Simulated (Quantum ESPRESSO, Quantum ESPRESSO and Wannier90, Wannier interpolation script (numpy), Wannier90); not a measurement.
# Spin Hall response of 2H TiTe2 monolayer

Wanted: a Wannier model of 2H TiTe2 monolayer with spin–orbit coupling and its spin Hall conductivity.

Calculated with Quantum ESPRESSO and Wannier90; PBE, plane waves, spinors with spin–orbit coupling; Wannier interpolation.

### Step 1. Starting point

The cell holds 3 atoms: 1 Ti and 2 Te. Cell: a = 3.797 Å, b = 3.797 Å, c = 16.860 Å, α = 90.0°, β = 90.0°, γ = 120.0°. own sheet built from covalent radii, 13 A of vacuum; start for a relaxation. Vacuum lies along c.

As a file:

```cif
data_structure
_symmetry_space_group_name_H-M 'P 1'
_symmetry_Int_Tables_number 1
_cell_length_a 3.7965
_cell_length_b 3.7965
_cell_length_c 16.8600
_cell_angle_alpha 90.000
_cell_angle_beta 90.000
_cell_angle_gamma 120.000
_cell_volume 210.46
loop_
_atom_site_label
_atom_site_type_symbol
_atom_site_fract_x
_atom_site_fract_y
_atom_site_fract_z
_atom_site_occupancy
Ti1 Ti 0.00000 0.00000 0.50000 1
Te2 Te 0.33333 0.66667 0.61446 1
Te3 Te 0.33333 0.66667 0.38554 1
```

 

### Step 2. Coarse relaxation

The built sheet is only a guess, so atoms and in-plane cell are relaxed first, cheaply: no spin–orbit coupling and a coarse mesh. The height of the cell is held.

File relax.in:

```
&control
  calculation = 'vc-relax', prefix = 'w', outdir = './tmp', pseudo_dir = './pseudo', forc_conv_thr = 2e-03, etot_conv_thr = 1e-5, nstep = 45
/
&system
  ibrav = 0, nat = 3, ntyp = 2
  ecutwfc = 76
  occupations = 'smearing', smearing = 'fd', degauss = 0.003675
/
&electrons
  conv_thr = 1e-09, mixing_beta = 0.4, electron_maxstep = 100
/
&ions
/
&cell
  cell_dofree = '2Dxy', press_conv_thr = 2.0
/
CELL_PARAMETERS angstrom
 3.7965200000 0.0000000000 0.0000000000
 -1.8982600000 3.2878830000 0.0000000000
 0.0000000000 0.0000000000 16.8600000000
ATOMIC_SPECIES
 Ti 1.0 Ti.upf
 Te 1.0 Te.upf
ATOMIC_POSITIONS crystal
 Ti 0.0000000000 0.0000000000 0.5000000000
 Te 0.3333333300 0.6666666700 0.6144615900
 Te 0.3333333300 0.6666666700 0.3855384100
K_POINTS automatic
 5 5 1 0 0 0
```

On the command line:

```
OMP_NUM_THREADS=1 mpirun -n 4 pw.x -nk 4 -in relax.in > relax.out
```

The program printed:

```text
[excerpt: banner, timings and solver notes left out]
Program PWSCF v.7.5 starts
     bravais-lattice index     =            0
     lattice parameter (alat)  =       7.1744  a.u.
     unit-cell volume          =    1420.2219 (a.u.)^3
     number of atoms/cell      =            3
     number of atomic types    =            2
     number of electrons       =        44.00
     number of Kohn-Sham states=           26
[...]
Called by electrons:
     Called by c_bands:
     Called by *egterg:
     Called by h_psi:
                                        0.00s GPU  (     994 calls)
     General routines
     Parallel routines
=------------------------------------------------------------------------------=
   JOB DONE.
=------------------------------------------------------------------------------=
=------------------------------------------------------------------------------=
   JOB DONE.
=------------------------------------------------------------------------------=
[key lines of the parts left out:]
!    total energy              =    -538.27245890 Ry
the Fermi energy is     0.7876 ev
convergence has been achieved in  17 iterations
```

Elapsed: 2.1 min, on 4 MPI ranks of Arm Neoverse V2, shared host; 8.4 min of CPU time.

Over 7 geometries the lattice constant goes from 3.797 to 3.749 Å and the thickness between the outer atoms from 3.86 to 3.58 Å; the total force ends at 0.025 eV/Å.

### Step 3. Relaxation

A finer mesh and a tighter force limit finish the relaxation; a new start also renews the basis for the changed cell.

File relax.in:

```
&control
  calculation = 'vc-relax', prefix = 'w', outdir = './tmp', pseudo_dir = './pseudo', forc_conv_thr = 4e-04, etot_conv_thr = 1e-5, nstep = 45
/
&system
  ibrav = 0, nat = 3, ntyp = 2
  ecutwfc = 76
  occupations = 'smearing', smearing = 'fd', degauss = 0.003675
/
&electrons
  conv_thr = 1e-09, mixing_beta = 0.4, electron_maxstep = 100
/
&ions
/
&cell
  cell_dofree = '2Dxy', press_conv_thr = 0.5
/
CELL_PARAMETERS angstrom
 3.7488031285 0.0000000000 0.0000000000
 -1.8744015642 3.2465587431 0.0000000000
 0.0000000000 0.0000000000 16.8600000000
ATOMIC_SPECIES
 Ti 1.0 Ti.upf
 Te 1.0 Te.upf
ATOMIC_POSITIONS crystal
 Ti -0.0000000000 -0.0000000000 0.5000000000
 Te 0.3333333333 0.6666666667 0.6060389574
 Te 0.3333333333 0.6666666667 0.3939610426
K_POINTS automatic
 7 7 1 0 0 0
```

The program printed:

```text
[excerpt: banner, timings and solver notes left out]
[banner, memory and clock lines left out]
     bravais-lattice index     =            0
     lattice parameter (alat)  =       7.0842  a.u.
     unit-cell volume          =    1384.7458 (a.u.)^3
     number of atoms/cell      =            3
     number of atomic types    =            2
     number of electrons       =        44.00
     number of Kohn-Sham states=           26
[...]
total   stress  (Ry/bohr**3)                   (kbar)     P=        0.06
   0.00000205  -0.00000000   0.00000000            0.30       -0.00        0.00
  -0.00000000   0.00000205  -0.00000000           -0.00        0.30       -0.00
   0.00000000   0.00000000  -0.00000286            0.00        0.00       -0.42
     XML data file, charge density, pseudopotentials, collected wavefunctions
                                        0.00s GPU  (     303 calls)
                                        0.00s GPU  (     303 calls)
[key lines of the parts left out:]
!    total energy              =    -538.27345116 Ry
the Fermi energy is     0.7849 ev
convergence has been achieved in  13 iterations
```

Elapsed: 36 s, on 4 MPI ranks; 2.4 min of CPU time.

Over 1 geometries the lattice constant goes from 3.749 to 3.749 Å and the thickness between the outer atoms from 3.58 to 3.58 Å; the total force ends at 0.012 eV/Å.

### Step 4. Self-consistent run

A spin Hall current needs spin–orbit coupling here, so the states are spinors from the start. The run fixes the density and the energy scale for the windows of the Wannier step.

File scf.in:

```
&control
  calculation = 'scf', prefix = 'w', outdir = './tmp', pseudo_dir = './pseudo'
/
&system
  ibrav = 0, nat = 3, ntyp = 2
  ecutwfc = 71
  occupations = 'smearing', smearing = 'fd', degauss = 0.003675
  nbnd = 59
  noncolin = .true., lspinorb = .true.
/
&electrons
  conv_thr = 1e-09, mixing_beta = 0.4, mixing_mode = 'plain', electron_maxstep = 100
/
CELL_PARAMETERS angstrom
 3.74880313 0.00000000 0.00000000
 -1.87440156 3.24655874 0.00000000
 0.00000000 0.00000000 16.86000000
ATOMIC_SPECIES
 Ti 1.0 Ti.upf
 Te 1.0 Te.upf
ATOMIC_POSITIONS crystal
 Ti 0.00000000 0.00000000 0.50000000
 Te 0.33333333 0.66666667 0.60603896
 Te 0.33333333 0.66666667 0.39396104
K_POINTS automatic
 7 7 1 0 0 0
```

On the command line:

```
OMP_NUM_THREADS=1 mpirun -n 4 pw.x -nk 4 -in scf.in > scf.out
```

The program printed:

```text
[excerpt: banner, timings and solver notes left out]
[banner, memory and clock lines left out]
     bravais-lattice index     =            0
     lattice parameter (alat)  =       7.0842  a.u.
     unit-cell volume          =    1384.7458 (a.u.)^3
     number of atoms/cell      =            3
     number of atomic types    =            2
     number of electrons       =        44.00
     number of Kohn-Sham states=           59
     kinetic-energy cutoff     =      71.0000  Ry
     charge density cutoff     =     284.0000  Ry
     scf convergence threshold =      1.0E-09
     mixing beta               =       0.4000
     number of iterations used =            8  plain     mixing
     Exchange-correlation= PBE
                           (   1   4   3   4   0   0   0)
     Non magnetic calculation with spin-orbit
     celldm(1)=   7.084211  celldm(2)=   0.000000  celldm(3)=   0.000000
     celldm(4)=   0.000000  celldm(5)=   0.000000  celldm(6)=   0.000000
     crystal axes: (cart. coord. in units of alat)
               a(1) = (   1.000000   0.000000   0.000000 )
               a(2) = (  -0.500000   0.866025   0.000000 )
               a(3) = (   0.000000   0.000000   4.497435 )
     reciprocal axes: (cart. coord. in units 2 pi/alat)
               b(1) = (  1.000000  0.577350 -0.000000 )
               b(2) = (  0.000000  1.154701  0.000000 )
               b(3) = (  0.000000 -0.000000  0.222349 )
     PseudoPot. # 1 for Ti read from file:
     ./pseudo/Ti.upf
     Pseudo is Norm-conserving + core correction, Zval = 12.0
     Generated using ONCVPSP code by D. R. Hamann
     PseudoPot. # 2 for Te read from file:
     ./pseudo/Te.upf
     Pseudo is Norm-conserving + core correction, Zval = 16.0
     Generated using ONCVPSP code by D. R. Hamann
     atomic species   valence    mass     pseudopotential
     Ti               12.00     1.00000     Ti( 1.00)
     Te               16.00     1.00000     Te( 1.00)
     12 Sym. Ops. (no inversion) found
   Cartesian axes
     site n.     atom                  positions (alat units)
         1        Ti     tau(   1) = (   0.0000000   0.0000000   2.2487177  )
         2        Te     tau(   2) = (  -0.0000000   0.5773503   2.7256211  )
         3        Te     tau(   3) = (  -0.0000000   0.5773503   1.7718143  )
     number of k points=     8  Fermi-Dirac smearing, width (Ry)=  0.0037
                       cart. coord. in units 2pi/alat
        k(    1) = (   0.0000000   0.0000000   0.0000000), wk =   0.0204082
[... cut ...]
   -36.0496 -36.0489 -34.6324 -34.6323 -34.6311 -34.6300 -34.6047 -34.6025
   -34.5998 -34.5985 -34.5847 -34.5841 -34.5802 -34.5794 -33.0520 -33.0492
   -32.4377 -32.4347 -32.3429 -32.3420 -10.3124 -10.3118  -9.5639  -9.5636
    -2.6268  -2.6265  -1.7264  -1.7206  -0.9496  -0.9321  -0.4465  -0.3223
    -0.0219  -0.0159   0.3658   0.5574   1.2808   1.2999   2.5610   2.6877
     2.7560   2.8541   2.8669   2.8915   3.8488   3.8771   6.1082   6.1098
     6.7235   6.7261   7.4975
          k = 0.1429 0.4124 0.0000 ( 13961 PWs)   bands (ev):
   -56.3585 -56.3585 -36.0870 -36.0856 -36.0856 -36.0853 -36.0514 -36.0504
   -36.0496 -36.0481 -34.6312 -34.6293 -34.6289 -34.6281 -34.6071 -34.6017
   -34.6014 -34.5988 -34.5847 -34.5834 -34.5796 -34.5778 -33.0595 -33.0529
   -32.4508 -32.4439 -32.3408 -32.3390  -9.7381  -9.7359  -9.1180  -9.1175
    -2.9224  -2.9039  -2.3100  -2.2258  -1.8623  -1.8551  -0.7756  -0.7136
    -0.5371  -0.5358   0.1932   0.2633   1.1921   1.2603   2.4902   2.5063
     2.6384   2.6619   3.1519   3.2076   3.9091   3.9415   5.9181   5.9347
     7.1212   7.1273   7.4780
          k = 0.1429 0.5774 0.0000 ( 13952 PWs)   bands (ev):
   -56.3581 -56.3580 -36.0869 -36.0850 -36.0849 -36.0846 -36.0515 -36.0503
   -36.0497 -36.0478 -34.6311 -34.6281 -34.6275 -34.6271 -34.6083 -34.6019
   -34.6013 -34.5989 -34.5847 -34.5831 -34.5794 -34.5772 -33.0629 -33.0547
   -32.4566 -32.4481 -32.3398 -32.3376  -9.4230  -9.4195  -8.8784  -8.8781
    -3.4899  -3.4635  -2.7611  -2.6652  -1.7474  -1.7162  -0.9044  -0.7951
    -0.7733  -0.7653   0.1292   0.1396   1.2771   1.3546   2.4486   2.4566
     2.7101   2.7199   3.4179   3.4743   3.9364   3.9627   5.0333   5.0589
     7.5768   7.6005   7.6362
          k = 0.2857 0.4949 0.0000 ( 13984 PWs)   bands (ev):
   -56.3579 -56.3579 -36.0872 -36.0848 -36.0844 -36.0843 -36.0519 -36.0501
   -36.0501 -36.0474 -34.6314 -34.6271 -34.6269 -34.6263 -34.6105 -34.6027
   -34.6000 -34.5983 -34.5851 -34.5828 -34.5799 -34.5767 -33.0652 -33.0533
   -32.4595 -32.4472 -32.3404 -32.3372  -9.3611  -9.3558  -8.8245  -8.8241
    -3.0396  -2.9539  -2.5992  -2.3269  -1.9050  -1.8380  -1.8173  -1.5914
    -1.3624  -1.2401   0.0995   0.1090   1.4435   1.5257   2.3724   2.3840
     2.8647   2.8978   3.0653   3.1357   4.0422   4.0628   5.5166   5.5216
     6.3878   6.4260   7.9790
     the Fermi energy is     0.8327 ev
!    total energy              =    -538.06781375 Ry
     estimated scf accuracy    <          1.6E-10 Ry
     smearing contrib. (-TS)   =      -0.00052516 Ry
     internal energy E=F+TS    =    -538.06728859 Ry
     The total energy is F=E-TS. E is the sum of the following terms:
     one-electron contribution =   -1561.01053963 Ry
     hartree contribution      =     781.22226309 Ry
     xc contribution           =    -115.88494831 Ry
     ewald contribution        =     357.60593626 Ry
     convergence has been achieved in  11 iterations
     XML data file, charge density, pseudopotentials, collected wavefunctions
                                        0.00s GPU  (     130 calls)
                                        0.00s GPU  (     130 calls)
```

Wall time 68 s (4 MPI ranks); 4.5 min of CPU time.

This step gave:

```yaml
fermi_energy: 0.8327 eV
```

The run, held to time reversal, converged; its Fermi energy lies at 0.83 eV on this program's zero.

### Step 5. States along a path

A path that lies mostly off the mesh serves as the test of the interpolation.

File bands.in:

```
&control
  calculation = 'bands', prefix = 'w', outdir = './tmp', pseudo_dir = './pseudo', verbosity = 'low'
/
&system
  ibrav = 0, nat = 3, ntyp = 2
  ecutwfc = 71
  occupations = 'smearing', smearing = 'fd', degauss = 0.003675
  nbnd = 59
  noncolin = .true., lspinorb = .true.
/
&electrons
  conv_thr = 1e-09, mixing_beta = 0.4, mixing_mode = 'plain', electron_maxstep = 100, diago_full_acc = .true.
/
CELL_PARAMETERS angstrom
 3.74880313 0.00000000 0.00000000
 -1.87440156 3.24655874 0.00000000
 0.00000000 0.00000000 16.86000000
ATOMIC_SPECIES
 Ti 1.0 Ti.upf
 Te 1.0 Te.upf
ATOMIC_POSITIONS crystal
 Ti 0.00000000 0.00000000 0.50000000
 Te 0.33333333 0.66666667 0.60603896
 Te 0.33333333 0.66666667 0.39396104
K_POINTS crystal_b
4
 0.00000000 0.00000000 0.00000000 10
 0.50000000 -0.00000000 0.00000000 10
 0.33333333 0.33333333 0.00000000 10
 0.00000000 0.00000000 0.00000000 10
```

On the command line:

```
OMP_NUM_THREADS=1 mpirun -n 4 pw.x -nk 4 -in bands.in > bands.out
```

The program printed:

```text
[excerpt: banner, timings and solver notes left out]
[banner, memory and clock lines left out]
     bravais-lattice index     =            0
     lattice parameter (alat)  =       7.0842  a.u.
     unit-cell volume          =    1384.7458 (a.u.)^3
     number of atoms/cell      =            3
     number of atomic types    =            2
     number of electrons       =        44.00
     number of Kohn-Sham states=           59
     kinetic-energy cutoff     =      71.0000  Ry
     charge density cutoff     =     284.0000  Ry
     Exchange-correlation= PBE
[...]
-36.0498 -36.0498 -34.6363 -34.6363 -34.6321 -34.6321 -34.6030 -34.6030
   -34.5974 -34.5974 -34.5846 -34.5846 -34.5813 -34.5813 -33.0439 -33.0439
   -32.4218 -32.4218 -32.3457 -32.3457 -10.8975 -10.8975 -10.0242 -10.0242
    -3.2411  -3.2411  -0.4543  -0.4543   0.0861   0.0861   0.1258   0.1258
     0.5882   0.5882   0.8699   0.8699   1.6223   1.6223   3.2881   3.2881
     3.4535   3.4535   3.7994   3.7994   3.9128   3.9128   5.1888   5.1888
     5.9112   5.9112   6.2951
     XML data file, pseudopotentials, collected wavefunctions
                                        0.00s GPU  (     412 calls)
                                        0.00s GPU  (     412 calls)
```

Wall time 3.7 min (4 MPI ranks).

### Step 6. Non-self-consistent run

This interface needs every point of a uniform mesh, without symmetry, and many empty states for the outer window.

File nscf.in:

```
&control
  calculation = 'nscf', prefix = 'w', outdir = './tmp', pseudo_dir = './pseudo', verbosity = 'low'
/
&system
  ibrav = 0, nat = 3, ntyp = 2
  ecutwfc = 71
  occupations = 'smearing', smearing = 'fd', degauss = 0.003675
  nbnd = 122
  noncolin = .true., lspinorb = .true.
  nosym = .true., noinv = .true.
/
&electrons
  conv_thr = 1e-09, mixing_beta = 0.4, mixing_mode = 'plain', electron_maxstep = 100, diago_full_acc = .true.
/
CELL_PARAMETERS angstrom
 3.74880313 0.00000000 0.00000000
 -1.87440156 3.24655874 0.00000000
 0.00000000 0.00000000 16.86000000
ATOMIC_SPECIES
 Ti 1.0 Ti.upf
 Te 1.0 Te.upf
ATOMIC_POSITIONS crystal
 Ti 0.00000000 0.00000000 0.50000000
 Te 0.33333333 0.66666667 0.60603896
 Te 0.33333333 0.66666667 0.39396104
K_POINTS crystal
16
 0.0000000000 0.0000000000 0.0000000000 0.06250000
 0.0000000000 0.2500000000 0.0000000000 0.06250000
 0.0000000000 0.5000000000 0.0000000000 0.06250000
 ... (the rest of the uniform mesh)
```

On the command line:

```
OMP_NUM_THREADS=1 mpirun -n 4 pw.x -nk 4 -in nscf.in > nscf.out
```

The program printed:

```text
[excerpt: banner, timings and solver notes left out]
[banner, memory and clock lines left out]
     bravais-lattice index     =            0
     lattice parameter (alat)  =       7.0842  a.u.
     unit-cell volume          =    1384.7458 (a.u.)^3
     number of atoms/cell      =            3
     number of atomic types    =            2
     number of electrons       =        44.00
     number of Kohn-Sham states=          122
     kinetic-energy cutoff     =      71.0000  Ry
     charge density cutoff     =     284.0000  Ry
[...]
13.1789  13.1875  13.2977  13.3130  14.6167  14.6241  15.3178  15.3191
    16.0418  16.0599  16.3030  16.3130  16.3419  16.3444  16.6019  16.6117
    16.6963  16.7162  17.3107  17.3174  17.4035  17.4123  17.6429  17.6515
    18.8497  18.8530  19.1248  19.1482  19.4431  19.4436  19.4499  19.4538
    19.6132  19.6384
     the Fermi energy is     0.8634 ev
     (compare with:     0.8327 eV, computed in scf)
     XML data file, pseudopotentials, collected wavefunctions
                                        0.00s GPU  (     226 calls)
                                        0.00s GPU  (     226 calls)
```

Run time: 4.7 min. Hardware: 4 MPI ranks.

### Step 7. Overlaps, projections and spin matrices

Overlaps between neighbouring points give spreads and the position operator; the spin matrices serve the spin current.

File pw2wan.in:

```
&inputpp
  outdir = './tmp', prefix = 'w', seedname = 'w'
  write_mmn = .true., write_amn = .true., write_spn = .true., spn_formatted = .true.
/
```

On the command line:

```
OMP_NUM_THREADS=1 mpirun -n 4 pw2wannier90.x -in pw2wan.in > pw2wannier90.out
```

The program printed:

```text
[excerpt: banner, timings and solver notes left out]
[banner, memory and clock lines left out]
     Reading nscf_save data
     ./tmp/w.save/
     IMPORTANT: XC functional enforced from input :
     Exchange-correlation= PBE
                           (   1   4   3   4   0   0   0)
     Any further DFT definition will be discarded
     Please, verify this is what you really want
     Reading collected, re-writing distributed wavefunctions
      Spin CASE ( non-collinear )
  Wannier mode is: standalone
  -----------------
  *** Reading nnkp
  -----------------
[...]
0.000000    0.000000    2.248718  2  1  1    1.000000
[... cut ...]
  *** Compute  A projections
  Number of local k points =       16
  AMN calculated
  ---------------
  *** Compute  M
  ---------------
  Number of local k points =       16
  MMN calculated
  ------------------
  *** Compute  Spin
  ------------------
  Number of local k points =       16
  SPIN calculated
  *** Orbital terms are not computed
  *** SHC terms are not computed
  ----------------
  *** Write bands
  ----------------
  *** Plot info is not printed
  *** Parity info is not printed
  ------------
  *** Stop pp
  ------------
     Internal routines:
     Internal routines:
```

Wall time 35 s (4 MPI ranks); 2.3 min of CPU time.

(Part 1 of 2 ends here.)

[Logs and program files are shortened in this print: banners, set-up blocks, solver, clock and traceback lines can be left out without a mark of their own.]

[Logs are printed without paths, hosts, clocks, repeated set-up lines and the standing remarks that a program may print on its own settings, such as how far it seeks lower states.]

[Hosts, paths, dates, database ids (printed as entryN), source tags and the programs' standing remarks are cut or masked in the printed files.]

[Where a cell is said to come from a database of computed structures, the database is the Materials Project.]

[Lattice constants of own cells that a recipe calls measured were typed without a cited source.]
